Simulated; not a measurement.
# Site preference of a vacancy of O in glassy 77ZrO2-23SiO2 (mol %) (90 atoms), part 2 of 4

At which site of glassy 77ZrO2-23SiO2 (mol %) (90 atoms) does a vacancy of O cost least, and what about the site decides it?

Kohn-Sham DFT, PBE, PAW (set soft_2), plane waves.

The cell: 23 Zr, 7 Si and 60 O. The quench rate of 50 K/ps far exceeds what a furnace or splat quench reaches. The starting topology of bonds comes from the classical model. The Brillouin zone is sampled at Γ only, in a cell whose shortest periodic width is 11 Å.

So far. Step 2 (Single point at the start): The r.m.s. force at the start is 0.76 eV/Å. Step 3 (Relaxation): The relaxation converged after 9 steps, 3.45 eV below its start, with a largest force component of 0.044 eV/Å.

### Step 5. Vacancy of O, site O83

The site has 2 bonded neighbours (Si2) at 1.61 Å on average, by cutoffs that count no bonds between two metal atoms or like ions. The change is made in the relaxed cell and the atoms are relaxed again, with spin allowed.

Contents of input.yaml:

```yaml
crystal:
  lattice:
    - [10.55091, 0.0, 0.0]
    - [0.0, 10.55091, 0.0]
    - [0.0, 0.0, 10.55091]
  atoms:
    [... atom lines 1 to 79 left out ...]
    - { symbol: O, position: [0.67323, 0.27986, 0.18684] }
    - { symbol: O, position: [0.05388, 0.81014, 0.53257] }
    - { symbol: O, position: [0.81361, 0.66327, 0.46145] }
    - { symbol: O, position: [0.44928, 0.8488, 0.33435] }
    - { symbol: O, position: [0.27846, 0.7717, 0.85294] }
    - { symbol: O, position: [0.91986, 0.36614, 0.91133] }
    - { symbol: O, position: [0.23325, 0.94907, 0.49401] }
    [... atom lines 87 to 89 left out ...]
magnetization:
  spin_polarized: true
kpoints:
  mp_grid: { grid: [1, 1, 1] }
hamiltonian:
  xc: pbe
scf:
  occupations: { method: fermi_dirac, width: 0.025 }
  lower_state_search: "off"
output:
  forces: true
  eigenvalues: true
relax:
  f_tol: 0.05
  max_steps: 90
```

On the command line:

```bash
$ dft run input.yaml --threads 4 --pin off --max-ram 8192MiB --backend cpu --events-out ev --progress --plain --runs-dir out
```

Numbers of over 12 decimals in the logs are rounded to 6 here.

The program printed:

```text
[...]
Crystal: 89 atoms, lattice volume = 1174.545 Å³
Basis set: ecut = 420 eV, 22983 PW (Γ), exchange–correlation on 144×144×144 points (8 copies of the dense FFT grid, shifted against one another)
Bands: 419, of which v1, the nominal top of the filled ones, is band 329 counted from 1 (328 counted from 0)
Symmetry: 1 space group operations
[...]
k-points: 1
[...]
Starting moments: Σ|m| = 1.2 μB on 2 of 89 sites
[...]
SCF iter   1: F=—  HF=-134314.161763 eV  |F-HF|=—  |Δ(HF+E_count)|=         —  Δρ=3.48e-2 (↑3.48e-2 ↓3.41e-2)  dr2=1.41e2  dr2_m=6.45e-2  M=0.003 μB ∫|m|=0.249 μB  β_m=0.30  ethr=3.10e-3  ⟨swp⟩=6.0  Hψ=3050  notcnv=0  defer=114
[...]
spin=Collinear: Resta preconditioning applied to the charge; magnetization (m = ρ↑ − ρ↓) channel mixes plain (no charge-response kernel on spin).
SCF iter   2: F=—  HF=-134297.419611 eV  |F-HF|=—  |Δ(HF+E_count)|=    1.67e1  Δρ=2.27e-2 (↑2.27e-2 ↓2.26e-2)  dr2=4.45e1  dr2_m=3.22e-2  M=0.000 μB ∫|m|=0.197 μB  β_m=0.30  ethr=3.10e-3  ⟨swp⟩=2.0  Hψ=1356  notcnv=0  defer=144
[...]
SCF iter   7: F=—  HF=-134286.880083 eV  |F-HF|=—  |Δ(HF+E_count)|=   3.47e-2  Δρ=8.67e-4 (↑8.67e-4 ↓8.56e-4)  dr2=2.54e-2  dr2_m=1.35e-3  M=0.000 μB ∫|m|=0.055 μB  β_m=0.30  ethr=9.10e-6  ⟨swp⟩=5.0  Hψ=1413  notcnv=0  defer=164
[...]
spin-set hold released at iteration 7 (site moments contracting): the magnetisation degrees of freedom join the quasi-Newton model from the next iteration; the mixer history was flushed
SCF iter   8: F=—  HF=-134286.889350 eV  |F-HF|=—  |Δ(HF+E_count)|=   9.27e-3  Δρ=6.49e-4 (↑6.49e-4 ↓6.48e-4)  dr2=1.63e-2  dr2_m=7.56e-4  M=0.000 μB ∫|m|=0.043 μB  β_m=0.65  ethr=3.85e-6  ⟨swp⟩=1.0  Hψ=838  notcnv=0  defer=164
[...]
SCF iter  13: F=-134286.912703 eV  HF=-134286.912702 eV  |F-HF|=9.48e-7  |Δ(HF+E_count)|=   1.93e-6  Δρ=6.98e-6 (↑6.98e-6 ↓5.96e-6)  dr2=2.07e-6  dr2_m=1.08e-7  M=0.000 μB ∫|m|=0.000 μB  ethr=3.31e-9  ⟨swp⟩=2.0  Hψ=2448  notcnv=0
WARN: the starting moments were not kept: the SCF closed with an absolute magnetisation of 4.7e-4 μB, where they sum to 1.2 μB in size (2 sites). That is at most 0.1 of that sum. Measured as dr2_m measures the in/out step, that magnetisation stands 2.1e-8 eV from none, [...]
SCF 1 converged in 13 iterations: F = -134286.912703 eV  dr2 = 2.07e-6
[...]
relax step   1: F+E_penalty+E_count = -134286.91270255 eV  Δ(F+E_penalty+E_count) = +0.000e0 eV  max|allowed force component| = 2.633e0 eV/Å  Δτ_max = 0.0000 Å  (13 SCF iters, dr2 threshold 6.25e-5 eV, accepted)
[... from here on, the SCF cycles and remarks between the steps are left out ...]
relax step   2: F+E_penalty+E_count = -134287.73409636 eV  Δ(F+E_penalty+E_count) = -8.214e-1 eV  max|allowed force component| = 1.428e0 eV/Å  Δτ_max = 0.1945 Å  (6 SCF iters, dr2 threshold 1.00e-4 eV, accepted)
relax step   3: F+E_penalty+E_count = -134288.05647726 eV  Δ(F+E_penalty+E_count) = -3.224e-1 eV  max|allowed force component| = 7.489e-1 eV/Å  Δτ_max = 0.1991 Å  (6 SCF iters, dr2 threshold 1.00e-4 eV, accepted)
relax step   4: F+E_penalty+E_count = -134288.12326840 eV  Δ(F+E_penalty+E_count) = -6.679e-2 eV  max|allowed force component| = 2.174e-1 eV/Å  Δτ_max = 0.0698 Å  (5 SCF iters, dr2 threshold 1.00e-4 eV, accepted)
relax step   5: F+E_penalty+E_count = -134287.98918736 eV  Δ(F+E_penalty+E_count) = +1.341e-1 eV  max|allowed force component| = 4.347e-1 eV/Å  Δτ_max = 0.2000 Å  (9 SCF iters, dr2 threshold 3.98e-6 eV, rejected (line search))
relax step   6: F+E_penalty+E_count = -134288.13887283 eV  Δ(F+E_penalty+E_count) = -1.560e-2 eV  max|allowed force component| = 2.801e-1 eV/Å  Δτ_max = 0.0656 Å  (10 SCF iters, accepted)
relax step   7: F+E_penalty+E_count = -134288.14798856 eV  Δ(F+E_penalty+E_count) = -9.116e-3 eV  max|allowed force component| = 2.167e-1 eV/Å  Δτ_max = 0.0227 Å  (6 SCF iters, dr2 threshold 6.61e-6 eV, accepted)
relax step   8: F+E_penalty+E_count = -134288.15451013 eV  Δ(F+E_penalty+E_count) = -6.522e-3 eV  max|allowed force component| = 9.021e-2 eV/Å  Δτ_max = 0.0410 Å  (6 SCF iters, dr2 threshold 2.81e-5 eV, accepted)
relax step   9: F+E_penalty+E_count = -134288.15666628 eV  Δ(F+E_penalty+E_count) = -2.156e-3 eV  max|allowed force component| = 3.349e-2 eV/Å  Δτ_max = 0.0095 Å  (7 SCF iters, accepted)
SCF converged after 7 iterations
Magnetization: 0.0000 μB (329.0000 up, 329.0000 down)
Absolute magnetization: 0.0000 μB (∫|ρ↑−ρ↓|, with the PAW one-centre terms)
[...]
Per-site moments (μB) at R_I (Å): [(-8.212227554702679e-9, 0.819693), (1.552654916247513e-8, 0.800844), (-6.694584423269362e-9, 0.811089), (-8.159209682793893e-9, 0.846183), (-1.0236083457155889e-9, 0.821081), [...]
Free energy (F): -134288.156666 eV
[...]
Internal energy: -134288.156666 eV  (E = F + TS)
E sigma→0 (E₀):  -134288.156666 eV
Fermi energy:    9.331722 eV
[...]
--- Forces (eV/Å), atoms counted from 1 ---
  atom   1  Zr    -0.00000825    -0.01122503    -0.01791043
  atom   2  Zr     0.00036677    -0.01022122     0.00637245
  atom   3  Zr    -0.00610199    -0.01109571     0.00713811
  atom   4  Zr    -0.00462677     0.00864139    -0.00682142
  atom   5  Zr     0.01158293    -0.01218204     0.00648462
  atom   6  Zr    -0.00261297    -0.00911425    -0.00014176
  atom   7  Zr     0.00155201    -0.00041061     0.01060116
  atom   8  Zr    -0.00134995    -0.01332228     0.01337313
  atom   9  Zr     0.00654550    -0.00399922     0.00523267
  atom  10  Zr     0.01689016    -0.01181756     0.00363767
  atom  11  Zr    -0.00947002     0.00791499     0.00981463
  atom  12  Zr    -0.03348612     0.00267448    -0.00844217
  atom  13  Zr     0.00082988     0.00555884     0.00131056
  atom  14  Zr     0.00495479    -0.00052728    -0.01800379
[...]
atom  88  O      0.00726589     0.00502697    -0.00376252
  atom  89  O     -0.00064522    -0.00074224    -0.00245408
  max |Σ_I F_I| component: 9.03e-5 eV/Å
--- Band table (eV) ---
[...]
--- Relaxed structure (9 steps of the walk, 8 accepted, 0 SCFs on fresh bases) ---
  F+E_penalty+E_count = -134288.15666628 eV   max|allowed force component| = 3.349e-2 eV/Å
  atoms:
    - { symbol: Zr, position: [0.124527, 0.674379, 0.194108] }
    - { symbol: Zr, position: [0.965391, 0.203159, 0.321747] }
    - { symbol: Zr, position: [0.276521, 0.512394, 0.495107] }
    - { symbol: Zr, position: [0.427935, 0.666664, 0.275961] }
[...]
- { symbol: O, position: [0.090307, 0.999076, 0.767743] }
```

It took 3.9 min on 4 threads of Arm Neoverse V2, shared host; peak memory 2.7 GiB; 15 min of CPU time.

The program notes that starting moments were not kept.

The relaxation converged after 9 steps, 1.24 eV below its start, with a largest force component of 0.033 eV/Å.

The surroundings of the place of the removed atom, after relaxation: 10 atoms, nearest first, with positions taken from that point. Atoms keep their numbers of the cell before the removal, where the removed atom was number 83.

```
atom      x      y      z  distance (Å)  bonds
Si24  -1.03  -0.66   0.13          1.22      4
Si28   1.19   0.04  -0.68          1.37      4
 O59  -2.21   0.45   0.30          2.28      2
 O60   1.62   1.59  -0.29          2.28      3
 O41  -0.82  -1.64   1.44          2.33      3
 O44  -1.55  -1.87  -0.93          2.60      3
 O74   2.44  -0.94  -0.02          2.61      3
 O80   1.24  -0.16  -2.31          2.63      2
 O39  -1.00   2.83   0.46          3.04      3
 O62   2.11   1.23   2.47          3.47      3
```

The column of bonds counts only the pairs O-Zr within 2.93 Å, O-Si within 2.08 Å, Si-Si within 2.51 Å; other neighbours, such as metal atoms beside each other in a compound, aren't counted, and periodic images can show an atom twice.

The largest move is 0.43 Å, by Si24.

### Step 6. Vacancy of O, site O35

The site has 4 bonded neighbours (Zr4) at 2.26 Å on average. 

Input and log are left out; they have the form of those shown for this kind of step.

Wall time 15 min (4 threads of Arm Neoverse V2, shared host); peak memory 2.7 GiB; 59 min of CPU time.

The relaxation converged after 34 steps, 0.682 eV below its start, with a largest force component of 0.025 eV/Å.

### Step 7. Vacancy of O, site O89

The site has 3 bonded neighbours (Zr3) at 2.11 Å on average. 

input.yaml, the sections that differ from step 5:

```yaml
crystal:
  lattice:
    - [10.55091, 0.0, 0.0]
    - [0.0, 10.55091, 0.0]
    - [0.0, 0.0, 10.55091]
  atoms:
    [... atom lines 1 to 85 left out ...]
    - { symbol: O, position: [0.91986, 0.36614, 0.91133] }
    - { symbol: O, position: [0.23325, 0.94907, 0.49401] }
    - { symbol: O, position: [0.53355, 0.50812, 0.68337] }
    - { symbol: O, position: [0.0892, 0.99802, 0.76661] }
# magnetization, kpoints, hamiltonian, scf, output, relax: as in step 5
```

The program printed:

```text
[...]
Crystal: 89 atoms, lattice volume = 1174.545 Å³
Basis set: ecut = 420 eV, 22983 PW (Γ), exchange–correlation on 144×144×144 points (8 copies of the dense FFT grid, shifted against one another)
Bands: 419, of which v1, the nominal top of the filled ones, is band 329 counted from 1 (328 counted from 0)
Symmetry: 1 space group operations
[...]
k-points: 1
[...]
Starting moments: Σ|m| = 1.8 μB on 3 of 89 sites
[...]
SCF iter   1: F=—  HF=-134316.761542 eV  |F-HF|=—  |Δ(HF+E_count)|=         —  Δρ=3.53e-2 (↑3.33e-2 ↓3.53e-2)  dr2=1.35e2  dr2_m=3.14e-1  M=0.271 μB ∫|m|=0.639 μB  β_m=0.30  ethr=3.10e-3  ⟨swp⟩=6.0  Hψ=3039  notcnv=0  defer=129
[...]
spin=Collinear: Kerker preconditioning applied to the charge; magnetization (m = ρ↑ − ρ↓) channel mixes plain (no charge-response kernel on spin).
SCF iter   2: F=—  HF=-134306.818154 eV  |F-HF|=—  |Δ(HF+E_count)|=    9.94e0  Δρ=2.55e-2 (↑2.40e-2 ↓2.55e-2)  dr2=7.86e1  dr2_m=1.70e-1  M=0.000 μB ∫|m|=0.343 μB  β_m=0.30  ethr=3.10e-3  ⟨swp⟩=3.0  Hψ=1458  notcnv=0  defer=156
[...]
SCF iter   4: F=—  HF=-134289.191448 eV  |F-HF|=—  |Δ(HF+E_count)|=    3.93e0  Δρ=8.69e-3 (↑8.69e-3 ↓8.28e-3)  dr2=9.44e0  dr2_m=4.81e-2  M=0.000 μB ∫|m|=0.164 μB  β_m=0.30  ethr=3.10e-3  ⟨swp⟩=2.0  Hψ=982  notcnv=0  defer=162
[...]
SCF iter   8: F=—  HF=-134287.109325 eV  |F-HF|=—  |Δ(HF+E_count)|=   3.03e-2  Δρ=7.87e-4 (↑7.80e-4 ↓7.87e-4)  dr2=1.64e-2  dr2_m=3.58e-3  M=0.000 μB ∫|m|=0.057 μB  β_m=0.30  ethr=1.69e-5  ⟨swp⟩=3.5  Hψ=1200  notcnv=0  defer=162
[...]
SCF iter  10: F=—  HF=-134287.124334 eV  |F-HF|=—  |Δ(HF+E_count)|=   8.82e-3  Δρ=1.81e-4 (↑1.81e-4 ↓1.81e-4)  dr2=2.39e-3  dr2_m=3.37e-5  M=0.000 μB ∫|m|=0.012 μB  β_m=0.68  ethr=1.49e-6  ⟨swp⟩=2.0  Hψ=1150  notcnv=0  defer=162
[...]
SCF iter  13: F=-134287.126054 eV  HF=-134287.126056 eV  |F-HF|=1.39e-6  |Δ(HF+E_count)|=   1.60e-5  Δρ=1.65e-5 (↑1.65e-5 ↓1.26e-5)  dr2=1.07e-5  dr2_m=4.72e-7  M=-0.000 μB ∫|m|=0.002 μB  β_m=0.75  ethr=9.50e-9  ⟨swp⟩=13.0  Hψ=4234  notcnv=0
SCF iter  14: F=-134287.126058 eV  HF=-134287.126059 eV  |F-HF|=1.78e-7  |Δ(HF+E_count)|=   2.99e-6  Δρ=8.68e-6 (↑7.45e-6 ↓8.68e-6)  dr2=2.74e-6  dr2_m=1.03e-7  M=0.000 μB ∫|m|=0.001 μB  ethr=1.63e-9  ⟨swp⟩=2.0  Hψ=2440  notcnv=0
[...]
SCF 1 converged in 14 iterations: F = -134287.126058 eV  dr2 = 2.74e-6
[...]
relax step   1: F+E_penalty+E_count = -134287.12605838 eV  Δ(F+E_penalty+E_count) = +0.000e0 eV  max|allowed force component| = 7.169e-1 eV/Å  Δτ_max = 0.0000 Å  (14 SCF iters, dr2 threshold 6.25e-5 eV, accepted)
[... from here on, the SCF cycles and remarks between the steps are left out ...]
relax step   2: F+E_penalty+E_count = -134287.20903841 eV  Δ(F+E_penalty+E_count) = -8.298e-2 eV  max|allowed force component| = 5.478e-1 eV/Å  Δτ_max = 0.0924 Å  (6 SCF iters, dr2 threshold 3.21e-5 eV, accepted)
relax step   3: F+E_penalty+E_count = -134287.24339782 eV  Δ(F+E_penalty+E_count) = -3.436e-2 eV  max|allowed force component| = 2.888e-1 eV/Å  Δτ_max = 0.0364 Å  (5 SCF iters, dr2 threshold 1.88e-5 eV, accepted)
relax step   4: F+E_penalty+E_count = -134287.10166195 eV  Δ(F+E_penalty+E_count) = +1.417e-1 eV  max|allowed force component| = 8.836e-1 eV/Å  Δτ_max = 0.2000 Å  (8 SCF iters, dr2 threshold 2.32e-5 eV, rejected (line search))
relax step   5: F+E_penalty+E_count = -134287.27958972 eV  Δ(F+E_penalty+E_count) = -3.619e-2 eV  max|allowed force component| = 1.142e-1 eV/Å  Δτ_max = 0.0835 Å  (11 SCF iters, accepted)
relax step   6: F+E_penalty+E_count = -134287.28363436 eV  Δ(F+E_penalty+E_count) = -4.045e-3 eV  max|allowed force component| = 1.045e-1 eV/Å  Δτ_max = 0.0091 Å  (7 SCF iters, accepted)
relax step   7: F+E_penalty+E_count = -134287.24442746 eV  Δ(F+E_penalty+E_count) = +3.921e-2 eV  max|allowed force component| = 3.530e-1 eV/Å  Δτ_max = 0.1500 Å  (10 SCF iters, rejected (line search))
relax step   8: F+E_penalty+E_count = -134287.29355485 eV  Δ(F+E_penalty+E_count) = -9.920e-3 eV  max|allowed force component| = 6.922e-2 eV/Å  Δτ_max = 0.0666 Å  (10 SCF iters, accepted)
relax step   9: F+E_penalty+E_count = -134287.29450061 eV  Δ(F+E_penalty+E_count) = -9.458e-4 eV  max|allowed force component| = 9.933e-2 eV/Å  Δτ_max = 0.0427 Å  (9 SCF iters, accepted)
relax step  10: F+E_penalty+E_count = -134287.23244738 eV  Δ(F+E_penalty+E_count) = +6.205e-2 eV  max|allowed force component| = 3.632e-1 eV/Å  Δτ_max = 0.1125 Å  (8 SCF iters, dr2 threshold 4.33e-6 eV, rejected (line search))
relax step  11: F+E_penalty+E_count = -134287.29882645 eV  Δ(F+E_penalty+E_count) = -4.326e-3 eV  max|allowed force component| = 5.240e-2 eV/Å  Δτ_max = 0.0208 Å  (10 SCF iters, accepted)
relax step  12: F+E_penalty+E_count = -134287.29250472 eV  Δ(F+E_penalty+E_count) = +6.322e-3 eV  max|allowed force component| = 1.090e-1 eV/Å  Δτ_max = 0.0563 Å  (9 SCF iters, rejected (line search))
relax step  13: F+E_penalty+E_count = -134287.30043547 eV  Δ(F+E_penalty+E_count) = -1.609e-3 eV  max|allowed force component| = 2.776e-2 eV/Å  Δτ_max = 0.0154 Å  (9 SCF iters, accepted)
SCF converged after 9 iterations
Magnetization: 0.0000 μB (329.0000 up, 329.0000 down)
Absolute magnetization: 0.0000 μB (∫|ρ↑−ρ↓|, with the PAW one-centre terms)
[...]
Per-site moments (μB) at R_I (Å): [(8.699032785888569e-10, 0.822988), (-2.5809180569874553e-10, 0.801115), (-1.3030559559506647e-9, 0.822980), (-5.993667344622366e-9, 0.846248), (1.1457732252017834e-10, 0.819801), [...]
Free energy (F): -134287.300435 eV
[...]
Internal energy: -134287.300435 eV  (E = F + TS)
E sigma→0 (E₀):  -134287.300435 eV
Fermi energy:    10.615450 eV
[...]
Σ components = -134287.300435   (vs F -134287.300435, Δ=0.00e0)
--- Forces (eV/Å), atoms counted from 1 ---
  atom   1  Zr    -0.01264484     0.00256397    -0.00045648
  atom   2  Zr    -0.00038251     0.00612765     0.00247626
  atom   3  Zr     0.00326813     0.00025317    -0.00218033
  atom   4  Zr    -0.00079933     0.01408597     0.00844063
[...]
atom  89  O      0.01160806    -0.00862508    -0.00250454
  max |Σ_I F_I| component: 3.90e-5 eV/Å
--- Band table (eV) ---
[...]
--- Relaxed structure (13 steps of the walk, 9 accepted, 0 SCFs on fresh bases) ---
  F+E_penalty+E_count = -134287.30043547 eV   max|allowed force component| = 2.776e-2 eV/Å
  atoms:
    - { symbol: Zr, position: [0.127978, 0.679248, 0.194926] }
    - { symbol: Zr, position: [0.976838, 0.202884, 0.321859] }
    - { symbol: Zr, position: [0.266986, 0.513479, 0.493953] }
    - { symbol: Zr, position: [0.429314, 0.663116, 0.276219] }
[...]
- { symbol: O, position: [0.091978, 0.999552, 0.766946] }
```

Elapsed: 5.9 min, on 4 threads; peak memory 2.7 GiB.

The relaxation converged after 13 steps, 0.174 eV below its start, with a largest force component of 0.028 eV/Å.

The surroundings of the place of the removed atom, after relaxation: 10 atoms, nearest first, with positions taken from that point. Atoms keep their numbers of the cell before the removal, where the removed atom was number 89.

```
atom      x      y      z  distance (Å)  bonds
Zr14   0.85  -0.04  -1.85          2.04      6
Zr16  -1.91  -0.80   0.00          2.07      6
Zr18   0.94   1.82   0.80          2.20      5
 O87  -1.42   0.11  -1.95          2.42      3
 O41   0.56   1.99  -1.37          2.48      3
 O85  -0.98  -1.66   1.70          2.57      3
 O35   2.51   0.66  -0.20          2.60      4
 O57   1.05   0.65   2.39          2.69      2
 O50   1.70  -1.90  -0.88          2.70      4
 O47  -1.11  -2.67  -0.76          2.99      3
```

The column of bonds counts only the pairs O-Zr within 2.82 Å, O-Si within 2.08 Å; other neighbours, such as metal atoms beside each other in a compound, aren't counted, and periodic images can show an atom twice.

The largest move is 0.21 Å, by O50.

(Part 2 of 4 ends here.)

[Logs are printed without paths, hosts, clocks, repeated set-up lines and the standing remarks that a program may print on its own settings, such as how far it seeks lower states.]

[Hosts, paths, dates, database ids (printed as entryN), source tags and the programs' standing remarks are cut or masked in the printed files.]
